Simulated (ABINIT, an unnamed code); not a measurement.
WS2 (P-3m1): zone-centre phonons. The cell holds 3 atoms: 1 W and 2 S. Its edges and angles: a = 3.114 Å, b = 3.114 Å, c = 15.900 Å, α = 90.0°, β = 90.0°, γ = 120.0°. Vacuum lies along c. The calculation used DFT LDA, scalar-relativistic, plane waves, PseudoDojo norm-conserving pseudopotentials in ABINIT 10.8.3, with cutoff 29 Ha, 15×15×1 k-mesh, nonlocal form spherical harmonics, Gaussian occupations, smearing width 0.01 Ha, q point (0, 0, 0), tolvrs 1.00e-10 in one of its runs. The space group after relaxation is P-3m1, the area per atom is 2.80 Å² and the highest optical zone-centre mode (no LO-TO term) is 387.9 cm⁻¹. The lowest optical zone-centre mode is 232.7 cm⁻¹ and the imaginary optical modes at the zone centre (no q mesh in this session) are none. At the LDA level the optical modes of WS2 (P-3m1) at the zone centre run from 233 to 388 cm⁻¹. These are harmonic frequencies at zero temperature: anharmonic shifts and linewidths and thermal expansion are left out. Spin-orbit coupling is left out, which can matter for the heavy elements here. The sheet is repeated along c with vacuum between and no cut of the Coulomb interaction; dielectric tensors refer to the cell with its vacuum, no LO-TO term enters the bands, and the bending branch near Γ is rough. In a metal the frequencies hang on the k mesh and the smearing, most of all near Kohn anomalies. A run on a mesh of wavevectors was begun and cut off at its time limit; it is not shown, and nothing is said of wavevectors that it left out. A run in a second program is left out, since it treats the direction across the vacuum otherwise.

Wall times in the study that this comes from, which may hold more runs than are used here (ABINIT, LDA, WS2, 3 atoms), on shared hosts:

| run | k-mesh | cutoff | hardware | runs | wall time |
| --- | --- | --- | --- | --- | --- |
| single point | 6×6×1 | 29 Ha | 4 MPI ranks of Arm Neoverse V2 | 1 | 18 s |
| relax atoms and the cell in the plane | 6×6×1 | 30 Ha | 4 MPI ranks of Arm Neoverse V2 | 1 | 4.7 min |
| relax atoms and the cell in the plane | 15×15×1 | 36 Ha | 4 MPI ranks of Arm Neoverse V2 | 1 | 14 min |
| single point | 15×15×1 | 29 Ha | 4 MPI ranks of Arm Neoverse V2 | 1 | 90 s |
| zone-centre linear response | 15×15×1 | 29 Ha | 4 MPI ranks of Arm Neoverse V2 | 1 | 8.7 min |
| zone-centre analysis | 15×15×1 | 29 Ha | 1 thread of Arm Neoverse V2 | 2 | 0.51 to 0.56 s each |

Each time is that of one step. Some steps read the files of earlier runs, which need not all be listed here.

[Hosts, paths, dates, database ids (printed as entryN), source tags and the programs' standing remarks are cut or masked in the printed files.]
